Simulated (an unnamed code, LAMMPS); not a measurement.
## Liquid Mg at 900 K (70 atoms): a reference run and its variants

Density of this cell: 1.61 g/cm³. The cell holds 70 atoms: 70 Mg. Its edges and angles: a = 12.073 Å, b = 12.073 Å, c = 12.073 Å, α = 90.0°, β = 90.0°, γ = 90.0°. 70 atoms (70 Mg) placed at random at 1.59 g/cm³, melted at 1150 K for 10 ps at fixed volume with the EAM Mg potential (Sun et al., Phys. Rev. B 73, 024116 (2006)). Snapshot at the end of a hold of 10 ps at 900 K and zero pressure.

Geometry: as built.

Reference run: Kohn-Sham DFT, PBE, PAW (set soft_2), plane waves (unnamed code), cutoff 420 eV, k-mesh 2×2×2, methfessel-paxton smearing of 0.15 eV.

```
r.m.s. force component                           : 0.4523 eV/Å
pressure                                         : 0.5742 GPa
spacing of highest filled and lowest empty level : 0.0104 eV
SCF cycles                                       : 8
time                                             : 2.9 min on 8 threads of AMD EPYC 7R13 (Zen 3), shared host
```

Variants, in no order:
A. functional PBEsol
B. own harder PAW set (620 eV)
C. cutoff 250 eV

**Question.** Rank the variants by how far their forces lie from the reference's, least first.

B, C, A.

```csv
variant,"Δ force, r.m.s. (meV/Å)",share of r.m.s. force (%)
B. own harder PAW set (620 eV),0.379,0.0838
C. cutoff 250 eV,3.81,0.843
A. functional PBEsol,8.09,1.79
```

[Logs are printed without paths, hosts, clocks, repeated set-up lines and the standing remarks that a program may print on its own settings, such as how far it seeks lower states.]

[Hosts, paths, dates, database ids (printed as entryN), source tags and the programs' standing remarks are cut or masked in the printed files.]
